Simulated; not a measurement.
# A ladder of settings on C(110) slab, H on both faces (210 atoms), part 2 of 2

Aim: see how far forces, energy and gap of C(110) slab, H on both faces (210 atoms) move when the settings change, and what each change costs. A setting counts as converged where the r.m.s. difference of forces stays under 1 % of the r.m.s. force.

Kohn-Sham DFT, PBE+D3(BJ), PAW (set soft_2), plane waves.

The cell: 150 C and 60 H. Beside vacuum, support functions can miss their usual error bounds without a warning. The Brillouin zone is sampled at Γ only, in a cell whose shortest periodic width is 11 Å.

So far. Step 4 (Cutoff 200 eV): Forces differ from the reference by 452 meV/Å r.m.s., 45 % of their size, far over a tolerance of 1 %; the energy by +1214 meV/atom and the gap by -0.57 eV. The setting is coarser than the default on purpose. Step 5 (Functional LDA (no dispersion)): Forces differ from the reference by 167 meV/Å r.m.s., 17 % of their size; the gap by +0.085 eV.

## Step 6: Support functions low

With localised support functions most steps grow linearly with size, though the diagonalisation grows faster unless the density matrix is cut; this run measures error and cost at this size.

This step: Kohn-Sham DFT, PBE+D3(BJ), PAW (set soft_2), localised support functions (low).

Input file input.yaml:

```yaml
crystal:
  lattice:
    - [12.61125, 0.0, 0.0]
    - [0.0, 10.701, 0.0]
    - [0.0, 0.0, 16.82446]
  atoms:
    [... the 210 atom lines of step 2 ...]
kpoints:
  mp_grid: { grid: [1, 1, 1] }
hamiltonian:
  xc: pbe
  dispersion: d3bj
scf:
  occupations: { method: fixed }
  eigensolver: { kind: { support_functions: { accuracy: low } } }
  mixing: { beta: 0.4 }
  max_iter: 150
output:
  forces: true
  populations: true
  dos:
    method: { smearing: { sigma: 0.1 } }
    de: 0.1
    projected:
      site_lists:
        C: [C]
        H: [H]
        hydrogen: [150, 151, 152, 153, 154, 155, 156, 157, 158, 159, 160, 161, 162, 163, 164, 165, 166, 167, 168, 169, 170, 171, 172, 173, 174, 175, 176, 177, 178, 179, 180, 181, 182, 183, 184, 185, 186, 187, 188, 189, 190, 191, 192, 193, 194, 195, 196, 197, 198, 199, 200, 201, 202, 203, 204, 205, 206, 207, 208, 209]
  eigenvalues: true
```

On the command line:

```bash
> dft run input.yaml --threads 4 --pin off --max-ram 8192MiB --backend cpu --events-out ev --progress --plain --runs-dir out
```

Numbers of over 12 decimals in the logs are rounded to 6 here.

The log of the run:

```text
Warning: scf.eigensolver.kind.support_functions: disabling space-group detection — the functions' gradient is summed over unrotated k-points, so no spatial operation reduces the k-mesh or symmetrises the density; time reversal is kept, so that k and −k are solved as one point where they differ and the mesh holds both, and exact exchange and, on two spinor components, a DFT+U term hold to it where the run has them: [...]
settings of this run that can trade accuracy for cost: scf.eigensolver.kind.support_functions; scf.eigensolver.kind.support_functions.accuracy: low [...]
[...]
Crystal: 210 atoms, lattice volume = 2270.511 Å³
Basis set: ecut = 420 eV, 44373 PW (Γ), exchange–correlation on 180×144×240 points (8 copies of the dense FFT grid, shifted against one another)
Bands: 396, of which v1, the nominal top of the filled ones, is band 330 counted from 1 (329 counted from 0)
Symmetry: 1 space group operations
k-points: 1
[...]
SCF iter   1: F=—  HF=-38648.280557 eV  |F-HF|=—  |Δ(HF+E_count)|=         —  Δρ=8.77e-2  dr2=1.63e2  ethr=1.00e-1
[...]
SCF iter  10: F=—  HF=-38607.258731 eV  |F-HF|=—  |Δ(HF+E_count)|=   3.57e-3  Δρ=7.60e-5  dr2=1.12e-4  ethr=5.98e-8  κ⁻¹=1.2e-7(r=7)
SCF iter  11: F=-38607.261369 eV  HF=-38607.261370 eV  |F-HF|=6.91e-7  |Δ(HF+E_count)|=   2.64e-3  Δρ=2.34e-5  dr2=1.08e-5  ethr=1.70e-8
SCF 1 converged in 11 iterations: F = -38607.288654 eV  dr2 = 1.08e-5
[...]
output.dos: on the support functions the solved levels are converged up to 5.774 eV from the Fermi level, so that the curves end at 5.151 eV, below the run's highest bands: a larger scf.n_extra_bands or scf.max_iter (beside forces or a stress its default or more) can extend them
SCF converged after 11 iterations
Stability not checked: this state was not tested for a lower state beside it, because the mixer in use, unlike msr1, does not test its closes by its own steps (another_mixer; see scf.mixing.algorithm and scf.lower_state_search)
Free energy (F): -38607.288654 eV
[...]
Internal energy: -38607.288654 eV  (E = F + TS)
E sigma→0 (E₀):  -38607.288654 eV
Fermi energy:    3.301380 eV
[...]
Σ components = -38607.288654   (vs F -38607.288654, Δ=0.00e0)
--- Forces (eV/Å), atoms counted from 1 ---
  atom   1  C      0.41430906    -0.67321034     2.18234134
  atom   2  C     -0.75049182     0.32817522     0.19326688
  atom   3  C      0.42751600     0.61481759    -0.32709778
  atom   4  C     -2.13240265    -0.76447275    -0.27558864
[...]
atom 210  H      0.00018875    -1.68903662     2.70990248
  max |Σ_I F_I| component: 4.64e-3 eV/Å
--- Band table (eV) ---
[...]
--- Löwdin populations: 210 sites ---
  site symbol       q [e]
     0      C      4.1268
     1      C      4.1144
     2      C      3.9813
[...]
209      H      0.8197
  spilling = 0.005219 (of n_electrons = 660.000000)
[...]
```

Wall time 2.6 min (4 threads of Arm Neoverse V1, shared host); peak memory 4.6 GiB.

The program notes that the band table was not solved further than the SCF left it and it switched symmetry off.

Keys that differ from the reference: support_functions.accuracy = "low", scf.max_iter = 150 and scf.mixing.beta = 0.4.

Forces differ from the reference by 4.1 meV/Å r.m.s., 0.41 % of their size, within a tolerance of 1 %; the energy by -3.7 meV/atom. It took 2.6 min and 11 cycles; the reference's time can't be set against it, since the two runs asked for unlike analyses.

## Step 7: The ladder side by side

Differences are against the plane-wave reference (Kohn-Sham DFT, PBE+D3(BJ), PAW (set soft_2), plane waves), whose r.m.s. force component is 0.997 eV/Å. Energies are set beside the reference only for runs with its functional, potentials and electron count. Times are for 4 threads of Arm Neoverse V1, shared host. The reference's time includes grids, which some other runs skip.

```csv
run,"Δ force, r.m.s. (meV/Å)",share of r.m.s. force (%),Δ energy (meV/atom),Δ gap (eV),cycles,time,host memory (GiB)
reference,-,-,-,-,8,82 s,3.2
functional revPBE+D3(BJ),32.7,3.28,-,-0.0796,8,78 s,3.2
cutoff 200 eV,452,45.3,1214,-0.570,9,36 s,1.3
functional LDA (no dispersion),167,16.8,-,0.0849,8,75 s,3.0
support functions low,4.12,0.413,-3.74,0,11,2.6 min,4.6
```

## Step 8: The reference in detail

With the settings judged, the reference run is read for its physics.

Length of the force by element:

```csv
element,coordination,atoms,mean length of the force (eV/Å),spread,least,most
C,all,150,1.74,0.849,0.221,5.42
H,all,60,0.843,0.593,0.212,3.20
```

Löwdin charges by element (they lack the spilled electrons, 0.016 e an atom on average):

```csv
element,coordination,atoms,mean charge (e),spread,least,most
C,all,150,-0.0374,0.0674,-0.142,0.0232
H,all,60,0.151,0.0123,0.113,0.180
```

By region:

```csv
region,atoms,mean length of the force (eV/Å)
slab,150,1.74
hydrogen,60,0.843
```

States in the cell by windows of 1 eV, zero at the Fermi level; the larger projections on atomic orbitals stand beside the total:

```csv
from (eV),to (eV),total,C p,C s,H s,hydrogen
-18,-17,14.0,4.9,8.3,0.6,0.6
-17,-16,30.0,11.2,17.3,1.3,1.3
-16,-15,25.6,9.0,15.1,1.4,1.4
-15,-14,22.1,8.1,13.0,0.9,0.9
-14,-13,23.6,9.1,12.7,1.7,1.7
-13,-12,21.3,14.0,6.3,0.9,0.9
-12,-11,43.2,25.0,14.0,3.9,3.9
-11,-10,18.6,10.9,6.6,1.0,1.0
-10,-9,38.0,24.6,8.9,4.2,4.2
-9,-8,43.3,33.4,5.4,4.2,4.2
-8,-7,31.6,26.4,2.4,2.6,2.6
-7,-6,64.2,50.7,5.7,7.5,7.5
-6,-5,69.6,59.4,4.1,6.0,6.0
-5,-4,63.4,56.7,2.1,4.5,4.5
-4,-3,58.5,51.6,1.3,5.5,5.5
-3,-2,34.9,32.6,0.6,1.6,1.6
-2,-1,24.5,22.5,0.4,1.5,1.5
-1,0,4.5,4.1,0.0,0.4,0.4
0,1,0.7,0.7,0.0,0.0,0.0
1,2,0.6,0.1,0.1,0.1,0.1
2,3,7.7,0.8,0.7,1.8,1.8
3,4,16.4,2.0,1.4,3.6,3.6
4,5,28.1,5.1,4.4,4.7,4.7
```

With fixed occupations the program's Fermi level is the highest filled level; weight inside the gap is the broadening of levels at its edges.

Between -21 and -18 eV lie 28 more states.

The levels nearest the highest filled one (over half full), pooled over k-points and spins:

```csv
level less the highest filled one (eV),occupation
-1.22,2
-1.08,2
-1.04,2
-1.02,2
-0.665,2
0,2
2.11,0
2.44,0
2.86,0
2.88,0
3.20,0
3.21,0
```

Planar average of the electrostatic potential energy along the normal, with the Fermi level as zero, after a running mean with a triangular window 4 Å wide at its base:

```csv
height (Å),potential energy (eV)
0.0,3.17
0.4,3.17
1.0,3.16
1.4,3.16
2.0,3.16
2.4,3.14
2.8,3.05
3.4,2.58
3.8,1.73
4.3,-0.43
4.8,-2.49
5.2,-4.80
5.7,-7.87
6.2,-9.24
6.7,-10.44
7.2,-10.94
7.6,-10.77
8.1,-10.89
8.6,-10.97
9.1,-10.70
9.5,-10.92
10.0,-10.69
10.5,-9.56
10.9,-8.44
11.5,-5.60
11.9,-3.21
12.3,-1.06
12.9,1.31
13.3,2.37
13.9,2.99
14.3,3.13
14.7,3.16
15.3,3.17
15.7,3.17
16.3,3.17
16.7,3.17
```

Electrostatic potential energy in the cb plane at fractional x = 0.001, with atoms of C and H within 0.2 Å of it. With pseudopotentials it is smooth inside the atoms' cores, unlike the true potential.

Ten even steps from '0' (-59 eV) to '9' (7 eV), each cell a mean:
```
9999999999999999999831589985248999999999999999999
9999999999999999999988899998889999999999999999999
9999999999999999999999999999999999999999999999999
9999999999999999989999998899999989999999999999999
9999999999999999635899974479998536899999999999999
9999999999999998200698840048897001799999999999999
9999999999999964413754662266357314459999999999999
9999999999999954888600288882006888559999999999999
9999999999999999999732589985237999999999999999999
9999999999999999999987899998889999999999999999999
9999999999999999999999999999999999999999999999999
9999999999999999988999998899999889999999999999999
9999999999999999635899973379998536899999999999999
9999999999999997100698840048886001799999999999999
9999999999999964424754662265247425459999999999999
9999999999999964888600288882006888559999999999999
9999999999999999999731589985348999999999999999999
9999999999999999999988999999899999999999999999999
9999999999999999999999999999999999999999999999999
9999999999999999989999998899999989999999999999999
9999999999999999635899973379998536999999999999999
9999999999999997200688840048886002799999999999999
9999999999999954523753663366346324459999999999999
9999999999999955888600178872006888459999999999999
```
Columns run along c (16.8 Å; values clipped at the 3rd and 97th percentile), rows up along b (10.7 Å). Atoms in or near the plane, at fractional coordinates: C at (0.35, 0.08), C at (0.43, 0.00), C at (0.50, 0.09), C at (0.57, 0.00), C at (0.65, 0.08), C at (0.35, 0.42), C at (0.42, 0.33), C at (0.50, 0.42), C at (0.58, 0.34), C at (0.65, 0.42), C at (0.35, 0.75), C at (0.42, 0.67), C at (0.50, 0.75), C at (0.58, 0.67) and more.

Valence density in the cb plane at fractional x = 0.001, with atoms of C and H within 0.2 Å of it. It is the smooth field of the valence electrons, not physical close to the nuclei.

Ten even steps from '0' (0.0 e/Å³) to '9' (2.0 e/Å³), each cell a mean:
```
0000000000000000001367521125763100000000000000000
0000000000000000000123210012321000000000000000000
0000000000000000000011000000110000000000000000000
0000000000000000122100012210001221000000000000000
0000000000000002475210136631012564200000000000000
0000000000000014898522369963235898520000000000000
0000000000000148988766788887777889951000000000000
0000000000000046433689853358986333540000000000000
0000000000000011101368521125763100100000000000000
0000000000000000000133210012331000000000000000000
0000000000000000000001000000100000000000000000000
0000000000000000122100012210001221000000000000000
0000000000000002465210136631012574200000000000000
0000000000000014898522369963235898420000000000000
0000000000000049987776777787778778851000000000000
0000000000000036434689853358986333541000000000000
0000000000000001111378521125763101110000000000000
0000000000000000000123210001221000000000000000000
0000000000000000000011000000000000000000000000000
0000000000000000122100012210001221000000000000000
0000000000000001475210136631012574100000000000000
0000000000000024898532379974336898420000000000000
0000000000000158877776777777778888941000000000000
0000000000000146333689853358996434640000000000000
```
Columns run along c (16.8 Å), rows up along b (10.7 Å). Atoms in or near the plane, at fractional coordinates: C at (0.35, 0.08), C at (0.43, 0.00), C at (0.50, 0.09), C at (0.57, 0.00), C at (0.65, 0.08), C at (0.35, 0.42), C at (0.42, 0.33), C at (0.50, 0.42), C at (0.58, 0.34), C at (0.65, 0.42), C at (0.35, 0.75), C at (0.42, 0.67), C at (0.50, 0.75), C at (0.58, 0.67) and more.

Mean Löwdin charges: C -0.04, H +0.15 e (they miss 0.52 % of the electrons, so they add up to more than the cell's charge). Charges this small depend on the projection, at times even in sign. The potential stands 3.17 eV above the highest filled level over the upper face and 3.16 eV under the lower one, a reading of the ionisation potential at this level on the run's k-points.

## Step 9: Local order

Bonds and neighbours are counted at the geometry of the runs.

Normalised to the volume that the atoms fill. g(r), total and by pair (bins of 0.1 Å):

```csv
r (Å),total,C-C,C-H,H-H
0.95,0.00,0.00,0.00,0.00
1.05,1.55,0.00,3.81,0.00
1.15,0.65,0.00,1.59,0.00
1.25,0.00,0.00,0.00,0.00
1.35,0.00,0.00,0.00,0.00
1.45,0.26,0.51,0.00,0.00
1.55,4.53,8.88,0.00,0.00
1.65,0.12,0.23,0.00,0.00
1.75,0.00,0.00,0.00,0.00
1.85,0.41,0.00,0.00,5.03
1.95,0.32,0.00,0.00,3.86
2.05,0.05,0.00,0.12,0.00
2.15,1.49,0.00,3.65,0.00
2.25,0.13,0.00,0.32,0.00
2.35,0.00,0.00,0.00,0.00
2.45,1.40,2.07,0.00,4.27
2.55,5.06,7.55,1.81,5.79
2.65,0.19,0.00,0.45,0.08
2.75,1.22,0.00,3.00,0.00
2.85,0.14,0.21,0.08,0.00
2.95,3.09,6.05,0.00,0.00
3.05,0.47,0.45,0.59,0.00
3.15,0.04,0.00,0.09,0.00
3.25,0.11,0.00,0.27,0.00
3.35,0.37,0.00,0.91,0.00
3.45,0.57,0.01,1.36,0.04
3.55,1.24,1.90,0.21,2.22
3.65,0.17,0.28,0.00,0.24
3.75,0.00,0.00,0.00,0.00
3.85,1.24,2.34,0.12,0.00
3.95,1.36,1.20,1.79,0.17
4.05,0.20,0.00,0.14,1.72
4.15,0.51,0.00,1.24,0.06
4.25,0.40,0.06,0.89,0.06
4.35,3.09,4.57,1.00,4.34
4.45,0.77,0.72,0.85,0.62
4.55,0.37,0.37,0.45,0.00
4.65,1.66,2.70,0.69,0.00
4.75,0.09,0.02,0.19,0.00
4.85,0.00,0.00,0.00,0.00
4.95,0.59,0.10,1.29,0.11
5.05,1.23,1.65,0.73,1.15
5.15,0.51,0.07,0.92,1.17
5.25,1.47,2.49,0.47,0.04
```

Bonds by pair of elements; cutoffs follow the first minimum of g(r), held within bounds set by covalent radii, and pairs that aren't listed don't count as bonded:

```csv
pair A-B,cutoff (Å),bonds,mean length (Å),spread (Å),shortest (Å),B about A,A about B
C-C,1.85,270,1.54,0.028,1.47,3.6,3.6
C-H,1.34,60,1.09,0.03,1.01,0.4,1
```

How many atoms have how many bonded neighbours:

```csv
element,mean,1,4
C,4,0,150
H,1,60,0
```

Bond angles (no mean is given where the spread exceeds 20°):

```csv
angle,count,mean (°),spread (°)
C-C-C,720,110,1.6
C-C-H,180,109,1.9
```

First main peaks of g(r), for some of the pairs, lie near 1.55 Å (C-C), 1.09 Å (C-H) and 1.89 Å (H-H). With the cutoffs above, all C atoms have 4 and all H atoms have 1 bonded neighbour. The C-C-C angle averages 110° with a spread of 1.6°.

Local excerpt of 16 atoms (numbers count through the whole input) about C150, which bears the longest force; x, y, z are measured from there.

```csv
atom,x,y,z,distance (Å),bonds,Löwdin charge (e),Fx,Fy,Fz (eV/Å)
C150,0.00,0.00,0.00,0.00,4,-0.14,-0.61,3.44,-4.14
H210,-0.01,-0.58,0.83,1.01,1,0.18,0.00,-1.69,2.72
C59,1.27,0.90,-0.04,1.56,4,-0.11,-0.89,-1.24,0.83
C147,-0.03,-0.89,-1.29,1.57,4,0.02,0.52,0.02,0.73
C149,-1.28,0.93,-0.03,1.59,4,-0.13,0.52,-3.28,-0.88
H173,1.20,1.54,0.87,2.14,1,0.14,0.40,-0.51,-0.25
H209,-1.26,1.51,0.85,2.15,1,0.16,-0.09,0.79,1.13
C28,1.26,-1.76,-1.25,2.50,4,0.02,-0.16,-0.66,-2.34
H161,1.25,-2.02,0.84,2.52,1,0.13,-0.21,-0.95,-0.34
C60,2.52,0.00,-0.02,2.52,4,-0.13,0.25,2.83,-2.04
C58,1.22,1.80,-1.27,2.52,4,0.02,0.52,-0.12,-0.82
C140,-2.53,0.00,-0.01,2.53,4,-0.13,-0.43,2.50,-2.03
C128,-1.29,-1.77,-1.29,2.54,4,0.02,-0.10,-0.44,-0.03
C148,-1.30,1.77,-1.28,2.55,4,0.02,1.05,0.96,-0.71
H201,-1.31,-2.02,0.84,2.55,1,0.14,0.01,-0.52,-0.17
C146,-0.03,-0.01,-2.57,2.57,4,0.02,0.52,1.07,0.44
```

The column of bonds counts only the pairs C-C within 1.85 Å, C-H within 1.34 Å; other neighbours, such as metal atoms beside each other in a compound, aren't counted, and periodic images can show an atom twice.

## Step 10: Outcome

| Item | Value |
| --- | --- |
| free energy per atom | -183.8405 eV/atom |
| r.m.s. force component | 0.9967 eV/Å |
| gap (highest filled to lowest empty level) | 2.107 eV |
| potential in mid-vacuum, over the Fermi level | 3.165 eV |
| wall time of the 5 DFT runs | 7.1 min |

What this shows: No finished run tests a higher cutoff or a denser k-mesh on its own, so convergence there is open. Of the numerical variants, support functions low (0.41 %) stays within 1 % of the reference; cutoff 200 eV (45 %) lies over 1 %. Among the changes of functional, dispersion, potentials or spin set against this reference, functional LDA (no dispersion) moves the forces most, by 167 meV/Å r.m.s. (17 %). At 210 atoms the run with support functions low takes roughly 1.9 times the time of plane waves (whose run also made extra analyses, so the like-for-like ratio is larger), in 11 SCF cycles against 8. Differences between support functions and plane waves include what basis error the plane-wave run still has.

The highest filled and lowest empty levels differ by 2.11 eV at Γ alone; the mesh holds the band edges only if they fold onto it, so the gap at this level can be narrower or closed, and states at the surface or the caps may set it. The potential stands 3.17 eV above the highest filled level over the upper face and 3.16 eV under the lower one, a reading of the ionisation potential at this level on the run's k-points. With the cutoffs above, all C atoms have 4 and all H atoms have 1 bonded neighbour.

What to keep in mind: The geometry was built by rule, was displaced at random and isn't relaxed at this level: its force components are 1.00 eV/Å r.m.s.

[Logs are printed without paths, hosts, clocks, repeated set-up lines and the standing remarks that a program may print on its own settings, such as how far it seeks lower states.]

[Hosts, paths, dates, database ids (printed as entryN), source tags and the programs' standing remarks are cut or masked in the printed files.]
